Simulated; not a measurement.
# The 3-layer 1T-ZrS2 (AA) under a gate

How does the 3-layer 1T-ZrS2 (AA) take up charge from its gate?

Main program and level: unnamed code; plane-wave DFT, PBE-D3(BJ), built-in PAW.

Most raw output is cut from this account.

## (1) The starting structure

The cell holds 9 atoms: 6 S and 3 Zr. Its edges and angles: a = 3.680 Å, b = 3.680 Å, c = 61.952 Å, α = 90.0°, β = 90.0°, γ = 120.0°. Regions: layer 1: 1T-ZrS2, 3 atoms (2 S and 1 Zr); layer 2: 1T-ZrS2, 3 atoms (2 S and 1 Zr); layer 3: 1T-ZrS2, 3 atoms (2 S and 1 Zr). Vacuum lies along c.

## (2) Relaxation

The starting cell is a guess, so the in-plane lattice and the atoms are relaxed first, with the slab cut off from its images along the normal.

The input, input.yaml:

```yaml
crystal:
  lattice:
    - [3.68, 0.0, 0.0]
    - [-1.84, 3.1869734859, 0.0]
    - [0.0, 0.0, 61.9524123884]
  atoms:
    - { symbol: S, position: [0.6666666667, 0.3333333333, 0.3752880494] }
    - { symbol: Zr, position: [0.0, 0.0, 0.4007172781] }
    - { symbol: S, position: [0.3333333333, 0.6666666667, 0.4261465068] }
    - { symbol: S, position: [0.6666666667, 0.3333333333, 0.4745707713] }
    - { symbol: Zr, position: [0.0, 0.0, 0.5] }
    - { symbol: S, position: [0.3333333333, 0.6666666667, 0.5254292287] }
    - { symbol: S, position: [0.6666666667, 0.3333333333, 0.5738534932] }
    - { symbol: Zr, position: [0.0, 0.0, 0.5992827219] }
    - { symbol: S, position: [0.3333333333, 0.6666666667, 0.6247119506] }
  periodic: [true, true, false]
kpoints:
  mp_grid: { grid: [12, 12, 1] }
hamiltonian:
  xc: pbe
  dispersion: d3bj
scf:
  occupations: { method: fermi_dirac, width: 0.05 }
  convergence: { dr2_threshold: 1.0e-09 }
relax:
  f_tol: 0.004
  max_steps: 90
  cell: {}
output:
  write_potential: true
  write_density: true
  volumetric_format: npy
```

Started as:

```
dft run input.yaml --threads 4 --pin off --max-ram 16384MiB --backend cpu --events-out ev --progress --plain --runs-dir out
```

It took 2.7 min on 4 threads of Arm Neoverse N1, shared host; peak memory 1.6 GiB; 10 min of CPU time.

The steps of the relaxation:

```tsv
step	energy less that of the first step (eV)	largest force component (eV/Å)	volume (Å³)
1	0.0000	1.3620	726.58
2	-0.3656	0.9166	712.40
3	-0.5797	0.0808	713.40
4	-0.6123	0.0594	709.21
5	-0.6158	0.0280	710.11
6	-0.6174	0.0079	710.61
7	-0.6177	0.0014	710.60
8*	-0.6172	0.0013	710.60
```

Relaxation steps marked * repeat the geometry before them on a plane-wave basis chosen anew for their cell, so energy and pressure can jump there.

The run keeps the 12 symmetry operations that it works with, so distortions that break them were not tested.

```tsv
cell as run	before	after	change
a (Å)	3.680	3.639	-1.1 %
b (Å)	3.680	3.639	-1.1 %
```

The atoms that moved most (Å, along periodic axes as changes of fractional coordinates times the final cell, across vacuum about the mean position):

```tsv
atom	dx	dy	dz	length
S1	0.000	0.000	0.534	0.534
S9	0.000	0.000	-0.534	0.534
Zr2	0.000	0.000	0.422	0.422
Zr8	0.000	0.000	-0.422	0.422
S7	0.000	0.000	-0.306	0.306
S3	0.000	0.000	0.306	0.306
S4	0.000	0.000	0.117	0.117
S6	0.000	0.000	-0.117	0.117
```

Final coordinates:

```cif
data_structure
_symmetry_space_group_name_H-M 'P 1'
_symmetry_Int_Tables_number 1
_cell_length_a 3.6393
_cell_length_b 3.6393
_cell_length_c 61.9524
_cell_angle_alpha 90.000
_cell_angle_beta 90.000
_cell_angle_gamma 120.000
_cell_volume 710.60
loop_
_atom_site_label
_atom_site_type_symbol
_atom_site_fract_x
_atom_site_fract_y
_atom_site_fract_z
_atom_site_occupancy
S1 S 0.66667 0.33333 0.38392 1
Zr2 Zr 0.00000 0.00000 0.40752 1
S3 S 0.33333 0.66667 0.43108 1
S4 S 0.66667 0.33333 0.47645 1
Zr5 Zr 0.00000 0.00000 0.50000 1
S6 S 0.33333 0.66667 0.52355 1
S7 S 0.66667 0.33333 0.56892 1
Zr8 Zr 0.00000 0.00000 0.59248 1
S9 S 0.33333 0.66667 0.61608 1
```

The lattice constant a goes from 3.680 to 3.639 Å.

## (3) Gated layer, added electrons 0, start network

The slab is cut off from its images along the normal. A charged sheet stands for each gate, the layer takes the opposite charge, and a barrier ahead of the sheet keeps electrons from leaking to it. The uncharged case sets the zero; a dense mesh is needed because few carriers fill a small part of the zone.

The cell differs from the one that the last finished run ended in (c 61.952 → 59.883 Å).

The input, input.yaml:

```yaml
crystal:
  lattice:
    - [3.6393126796, 0.0, 0.0]
    - [-1.8196563398, 3.1517372329, 0.0]
    - [0.0, 0.0, 59.8834701075]
  atoms:
    - { symbol: S, position: [0.6666666667, 0.3333333333, 0.3799045038] }
    - { symbol: Zr, position: [0.0, 0.0, 0.404326442] }
    - { symbol: S, position: [0.3333333333, 0.6666666667, 0.4286974359] }
    - { symbol: S, position: [0.6666666667, 0.3333333333, 0.4756411064] }
    - { symbol: Zr, position: [0.0, 0.0, 0.5] }
    - { symbol: S, position: [0.3333333333, 0.6666666667, 0.5243588936] }
    - { symbol: S, position: [0.6666666667, 0.3333333333, 0.5713025641] }
    - { symbol: Zr, position: [0.0, 0.0, 0.595673558] }
    - { symbol: S, position: [0.3333333333, 0.6666666667, 0.6200954962] }
  periodic: [true, true, false]
  symmetry: { detect: true }
kpoints:
  mp_grid: { grid: [48, 48, 1] }
  band_path:
    path: [[0, 0, 0], [0.5, 0, 0], [0.33333333, 0.33333333, 0], [0, 0, 0]]
    npoints: 16
hamiltonian:
  xc: pbe
  dispersion: d3bj
scf:
  occupations: { method: fermi_dirac, width: 0.02585 }
  convergence: { dr2_threshold: 1.0e-10 }
output:
  forces: true
  eigenvalues: true
  dos: { projected: true, e_range: [-3, 3], de: 0.01 }
  write_potential: true
  write_density: true
  volumetric_format: npy
  elf: true
external_charges:
  - { charge: 0, barrier: 10, axis: 3, height: 40.633, sigma: 0.25 }
```

Elapsed: 10 min, on 4 threads; peak memory 4.2 GiB; 40 min of CPU time.

Numbers from this step:

```yaml
gap_on_the_k_mesh: 0.9734 eV
gap_along_the_path: 0.9734 eV
smallest_direct_gap_along_the_path: 1.625 eV
gap_the_smaller_of_path_and_mesh: 0.9734 eV
potential_beyond_the_upper_barrier_and_gate_less_the_barrier_from_the_fermi_level: 5.862 eV
```

Running mean over a fixed 2.5 Å (it still follows the layers) of the planar mean; beyond a gate it holds the 10 eV model barrier. Table of electron's electrostatic potential energy less the Fermi level by z:

```tsv
z (Å)	electron's electrostatic potential energy less the Fermi level (eV)
5	5.88
6	5.88
7	5.88
8	5.88
9	5.88
10	5.88
11	5.88
12	5.88
13	5.88
14	5.88
15	5.88
16	5.88
17	5.88
18	5.88
19	5.88
20	5.83
21	4.84
22	0.578
23	-5.48
24	-8.79
25	-8.00
26	-1.69
27	1.20
28	-0.936
29	-7.11
30	-8.39
31	-6.49
32	-0.443
33	1.13
34	-2.35
35	-8.33
36	-8.73
37	-4.64
38	1.13
39	5.16
40	8.32
41	12.3
42	15.4
43	15.9
44	15.9
45	15.9
46	15.9
47	15.9
48	15.9
49	15.9
50	15.9
51	15.9
52	15.9
53	15.9
54	15.9
55	15.9
```

The density of states has structure finer than the step of the table below, so its rows give means over 0.1 eV, whole bins alone (the curve runs from -3 to 1.94 eV). Peaks (eV: height): -2.86: 20.5, -2.65: 16.5, -2.46: 14.8, -2.32: 12.0, -1.70: 12.9, -0.94: 8.60, 1.23: 9.56.

Density of states against energy, zero at the Fermi level of the run, which the smearing sets inside the gap; means over each step:

```tsv
energy (eV)	density of states (states/eV a cell)
-2.9	17.6
-2.8	10.9
-2.7	12.8
-2.6	13.9
-2.5	12.7
-2.4	8.15
-2.3	8.04
-2.2	5.04
-2.1	6.30
-2.0	5.79
-1.9	8.62
-1.8	8.77
-1.7	11.7
-1.6	9.71
-1.5	9.10
-1.4	8.87
-1.3	8.37
-1.2	7.41
-1.1	4.79
-1.0	4.83
-0.9	4.99
-0.8	2.32
-0.7	2.13
-0.6	2.09
-0.5	1.64
-0.4	0
-0.3	0
-0.2	0
-0.1	0
0.0	0
0.1	0
0.2	0
0.3	0
0.4	0
0.5	0.754
0.6	2.40
0.7	3.60
0.8	3.93
0.9	4.24
1.0	4.62
1.1	5.33
1.2	8.50
1.3	7.26
1.4	6.78
1.5	6.11
1.6	5.29
1.7	4.93
1.8	4.76
```

Projected DOS per atom over height of the atomic layer and energy from the Fermi level. Layers: S Zr S S Zr S S Zr S from below.

Ten even steps from '_' (0.00 states/eV) to '@' (2.09 states/eV), each cell a mean:
```
__++____++____++__
__**____**____**__
..%%....%%....%%..
..%%....%%....%%..
__++____++____++__
__==____==____==__
__________________
__________________
__________________
__________________
__________________
..__..::__::..__..
--__--::__::--__--
==__==--__--==__==
++..++**..**++..++
##..**++..++**..##
##..****..****..##
==..====..====..==
--..--==::==--..--
**--****--****--**
##==%%##==##%%==##
@@%%@@%%##%%@@%%@@
```
Columns: height of the atomic layer (Å) from 22.8 to 37.1 (not evenly spaced); rows upwards: energy from the Fermi level (eV) from -2.98 to 1.92.

The electronic bands at the labelled points (eV, zero at the Fermi level of the run, which the smearing sets inside the gap):

```tsv
point	band 33	band 34	band 35	band 36	band 37	band 38	band 39	band 40
Γ	-0.55	-0.55	-0.50	-0.50	1.13	1.13	1.16	1.16
halfway	-1.31	-1.27	-1.04	-0.77	0.91	0.94	0.97	2.30
M	-1.62	-1.47	-1.36	-1.28	0.48	0.57	0.62	2.93
halfway	-2.19	-1.94	-1.76	-1.58	1.17	1.28	1.38	2.82
K	-2.27	-2.27	-2.13	-1.90	1.87	1.93	1.97	2.48
halfway	-2.06	-1.15	-1.07	-1.01	1.46	1.54	1.61	1.74
Γ	-0.55	-0.55	-0.50	-0.50	1.13	1.13	1.16	1.16
```

Valence density in the ca plane at fractional y = 0.000, with atoms of Zr within 0.2 Å of it. It is the smooth field of the valence electrons, not physical close to the nuclei.

Ten steps, logarithmic in the rise over the least value, from '0' (0.0 e/Å³) to '9' (3.9 e/Å³), each cell a mean:
```
00000000000000000011247999852210001124899984
00000000000000000012336898643211011234689864
00000000000000000123444565444321112344456544
00000000000000000134444333444432123444433344
00000000000000000234554333455432223455433345
00000000000000000234554333445432123455433345
00000000000000000123444444444432123444444444
00000000000000000122345777543321112334577754
00000000000000000012247999743211001224799974
00000000000000000011248999852110001125899984
```
Columns run along c (16.0 Å, from fractional 0.26 to 0.53 of the cell), rows up along a (3.6 Å). Atoms in or near the plane, at fractional coordinates: Zr at (0.40, 0.00), Zr at (0.50, 0.00).

ELF in the ca plane at fractional y = 0.000, with atoms of Zr within 0.2 Å of it. It is the smooth field of the valence electrons, not physical close to the nuclei.

Ten even steps from '0' (0.00) to '9' (0.79), each cell a mean:
```
00000000000000000000017958920000000002885981
00000000000000000013314899512310001321599841
00000000000000001357752233247741014775233325
00000000000000013589996212589972027998521268
00000000000000014689998423799983038999742489
00000000000000013689997323699973027999632379
00000000000000002468874211368862016887311247
00000000000000000134532576324531003542367633
00000000000000000001116989821110000111798961
00000000000000000000018826930000000002962782
```
Columns run along c (16.0 Å, from fractional 0.26 to 0.53 of the cell), rows up along a (3.6 Å). Atoms in or near the plane, at fractional coordinates: Zr at (0.40, 0.00), Zr at (0.50, 0.00).

Electrostatic potential energy in the ca plane at fractional y = 0.000, with atoms of Zr within 0.2 Å of it. With pseudopotentials it is smooth inside the atoms' cores, unlike the true potential.

Values in eV, 6 rows by 16 columns, each cell a mean:
```
  0   0   0   0   0   0  -1  -7 -49 -46  -6  -1  -1 -13 -59 -32
  0   0   0   0   0   0  -1  -5 -17 -16  -4  -1  -2  -7 -20 -11
  0   0   0   0   0   0  -2  -6  -6  -6  -6  -2  -3  -6  -6  -6
  0   0   0   0   0   0  -2  -6  -7  -7  -6  -2  -3  -6  -8  -6
  0   0   0   0   0   0  -1  -5 -27 -24  -5  -1  -2  -8 -33 -17
  0   0   0   0   0   0  -1  -8 -55 -51  -6  -1  -2 -15 -64 -37
```
Columns run along c (16.0 Å, from fractional 0.26 to 0.53 of the cell; values clipped at the 3rd and 97th percentile), rows up along a (3.6 Å). Atoms in or near the plane, at fractional coordinates: Zr at (0.40, 0.00), Zr at (0.50, 0.00).

The gap, the smaller of path and mesh, is 0.973 eV.

## (4) Gated layer, added electrons 1×10¹³ per cm², start atoms

Changes to input.yaml since step 3:

```diff
@@ -17,7 +17,5 @@
   symmetry: { detect: true }
+total_charge: -0.01147
 kpoints:
   mp_grid: { grid: [48, 48, 1] }
-  band_path:
-    path: [[0, 0, 0], [0.5, 0, 0], [0.33333333, 0.33333333, 0], [0, 0, 0]]
-    npoints: 16
 hamiltonian:
@@ -31,3 +29,2 @@
   eigenvalues: true
-  dos: { projected: true, e_range: [-3, 3], de: 0.01 }
   write_potential: true
@@ -35,4 +32,4 @@
   volumetric_format: npy
-  elf: true
 external_charges:
   - { charge: 0, barrier: 10, axis: 3, height: 40.633, sigma: 0.25 }
+  - { charge: 0.01147, axis: 3, height: 42.133, sigma: 0.5 }
```

Wall time 11 min (4 threads); peak memory 4.3 GiB.

Numbers from this step:

```yaml
energy_at_zero_smearing: -17980.7506 eV
potential_beyond_the_upper_barrier_and_gate_less_the_barrier_from_the_fermi_level: 4.626 eV
```

Against the uncharged case this takes +1.24 V.

## (5) Gated layer, added electrons 3×10¹³ per cm², start atoms

Changes to input.yaml since step 4:

```diff
@@ -17,3 +17,3 @@
   symmetry: { detect: true }
-total_charge: -0.01147
+total_charge: -0.03441
 kpoints:
@@ -34,2 +34,2 @@
   - { charge: 0, barrier: 10, axis: 3, height: 40.633, sigma: 0.25 }
-  - { charge: 0.01147, axis: 3, height: 42.133, sigma: 0.5 }
+  - { charge: 0.03441, axis: 3, height: 42.133, sigma: 0.5 }
```

Run time: 11 min. Hardware: 4 threads; peak memory 4.3 GiB.

Against the uncharged case this takes +2.75 V.

## (6) Gated layer, added electrons 6×10¹³ per cm², start atoms

Changes to input.yaml since step 5:

```diff
@@ -17,3 +17,3 @@
   symmetry: { detect: true }
-total_charge: -0.03441
+total_charge: -0.068821
 kpoints:
@@ -34,2 +34,2 @@
   - { charge: 0, barrier: 10, axis: 3, height: 40.633, sigma: 0.25 }
-  - { charge: 0.03441, axis: 3, height: 42.133, sigma: 0.5 }
+  - { charge: 0.068821, axis: 3, height: 42.133, sigma: 0.5 }
```

Elapsed: 11 min, on 4 threads; peak memory 4.3 GiB.

Against the uncharged case this takes +4.96 V.

## (7) Gated layer, added electrons 10×10¹³ per cm², start atoms

Changes to input.yaml since step 6:

```diff
@@ -17,3 +17,3 @@
   symmetry: { detect: true }
-total_charge: -0.068821
+total_charge: -0.114702
 kpoints:
@@ -34,2 +34,2 @@
   - { charge: 0, barrier: 10, axis: 3, height: 40.633, sigma: 0.25 }
-  - { charge: 0.068821, axis: 3, height: 42.133, sigma: 0.5 }
+  - { charge: 0.114702, axis: 3, height: 42.133, sigma: 0.5 }
```

Wall time 12 min (4 threads); peak memory 4.3 GiB; 50 min of CPU time.

Running mean over a fixed 2.5 Å (it still follows the layers) of the planar mean; beyond a gate it holds the 10 eV model barrier. Electron's electrostatic potential energy less the Fermi level against z:

z (Å), electron's electrostatic potential energy less the Fermi level (eV) and a bar from the least value:
```
        6       5.46 #########################
        8       5.46 #########################
       10       5.46 #########################
       12       5.46 #########################
       14       5.46 #########################
       16       5.46 #########################
       18       5.46 #########################
       20       5.42 #########################
       22       0.16 ################
       24      -9.20 
       26      -2.11 ############
       28      -1.37 #############
       30      -8.83 #
       32      -0.92 ##############
       34      -2.89 ###########
       36      -9.36 
       38      -0.15 ################
       40       4.31 #######################
       42       8.45 ##############################
       44       8.02 #############################
       46       8.02 #############################
       48       8.02 #############################
       50       8.02 #############################
       52       8.02 #############################
       54       8.02 #############################
```

Against the uncharged case this takes +7.84 V.

## (8) Gated layer, added electrons -1×10¹³ per cm², start atoms

Changes to input.yaml since step 7:

```diff
@@ -17,3 +17,3 @@
   symmetry: { detect: true }
-total_charge: -0.114702
+total_charge: 0.01147
 kpoints:
@@ -34,2 +34,2 @@
   - { charge: 0, barrier: 10, axis: 3, height: 40.633, sigma: 0.25 }
-  - { charge: 0.114702, axis: 3, height: 42.133, sigma: 0.5 }
+  - { charge: -0.01147, axis: 3, height: 42.133, sigma: 0.5 }
```

The job ended after 11 min (4 threads; peak memory 4.4 GiB).

Against the uncharged case this takes -1.25 V.

## (9) Gated layer, added electrons -3×10¹³ per cm², start atoms

Changes to input.yaml since step 8:

```diff
@@ -17,3 +17,3 @@
   symmetry: { detect: true }
-total_charge: 0.01147
+total_charge: 0.03441
 kpoints:
@@ -34,2 +34,2 @@
   - { charge: 0, barrier: 10, axis: 3, height: 40.633, sigma: 0.25 }
-  - { charge: -0.01147, axis: 3, height: 42.133, sigma: 0.5 }
+  - { charge: -0.03441, axis: 3, height: 42.133, sigma: 0.5 }
```

It took 12 min on 4 threads; peak memory 4.3 GiB.

Against the uncharged case this takes -2.81 V.

## (10) Gated layer, added electrons -6×10¹³ per cm²

Changes to input.yaml since step 9:

```diff
@@ -17,5 +17,8 @@
   symmetry: { detect: true }
-total_charge: 0.03441
+total_charge: 0.068821
 kpoints:
   mp_grid: { grid: [48, 48, 1] }
+  band_path:
+    path: [[0, 0, 0], [0.5, 0, 0], [0.33333333, 0.33333333, 0], [0, 0, 0]]
+    npoints: 16
 hamiltonian:
@@ -29,2 +32,3 @@
   eigenvalues: true
+  dos: { projected: true, e_range: [-3, 3], de: 0.01 }
   write_potential: true
@@ -32,4 +36,5 @@
   volumetric_format: npy
+  elf: true
 external_charges:
   - { charge: 0, barrier: 10, axis: 3, height: 40.633, sigma: 0.25 }
-  - { charge: -0.03441, axis: 3, height: 42.133, sigma: 0.5 }
+  - { charge: -0.068821, axis: 3, height: 42.133, sigma: 0.5 }
```

Elapsed: 13 min, on 4 threads; peak memory 4.4 GiB; 51 min of CPU time.

The density of states has structure finer than the step of the table below, so its rows give means over 0.1 eV, whole bins alone (the curve runs from -3 to 1.99 eV). Peaks (eV: height): -2.64: 19.7, -2.61: 20.5, -2.52: 19.5, -2.43: 20.0, -2.28: 22.5, -2.16: 18.4, -2.04: 16.8.

Density of states against energy, zero at the Fermi level; means over each step:

```tsv
energy (eV)	density of states (states/eV a cell)
-2.9	7.24
-2.8	9.23
-2.7	14.1
-2.6	15.1
-2.5	13.1
-2.4	13.3
-2.3	15.7
-2.2	14.0
-2.1	9.36
-2.0	11.7
-1.9	8.68
-1.8	6.75
-1.7	7.81
-1.6	6.35
-1.5	7.82
-1.4	7.45
-1.3	9.39
-1.2	10.5
-1.1	9.07
-1.0	7.19
-0.9	7.98
-0.8	10.9
-0.7	5.49
-0.6	4.30
-0.5	5.41
-0.4	4.26
-0.3	2.34
-0.2	1.98
-0.1	2.19
0.0	1.93
0.1	0.163
0.2	0
0.3	0
0.4	0
0.5	0
0.6	0
0.7	0
0.8	0
0.9	0.935
1.0	2.09
1.1	2.50
1.2	2.84
1.3	4.02
1.4	4.46
1.5	5.63
1.6	7.02
1.7	6.12
1.8	6.61
1.9	6.79
```

Against the uncharged case this takes -5.12 V.

(Part 1 of 2 ends here.)

[Logs are printed without paths, hosts, clocks, repeated set-up lines and the standing remarks that a program may print on its own settings, such as how far it seeks lower states.]

[Hosts, paths, dates, database ids (printed as entryN), source tags and the programs' standing remarks are cut or masked in the printed files.]

[Maps of the electrostatic potential energy from the program leave out the sawtooth potential of an applied field or a dipole correction, so their vacuum need not be flat; planar profiles and work functions include it.]

[The density of states shown here was stored with 400 of the rows of the run's finer table, so its peaks can read low, often by over a quarter, or be missed, and its means over a window can be off by a tenth or more.]
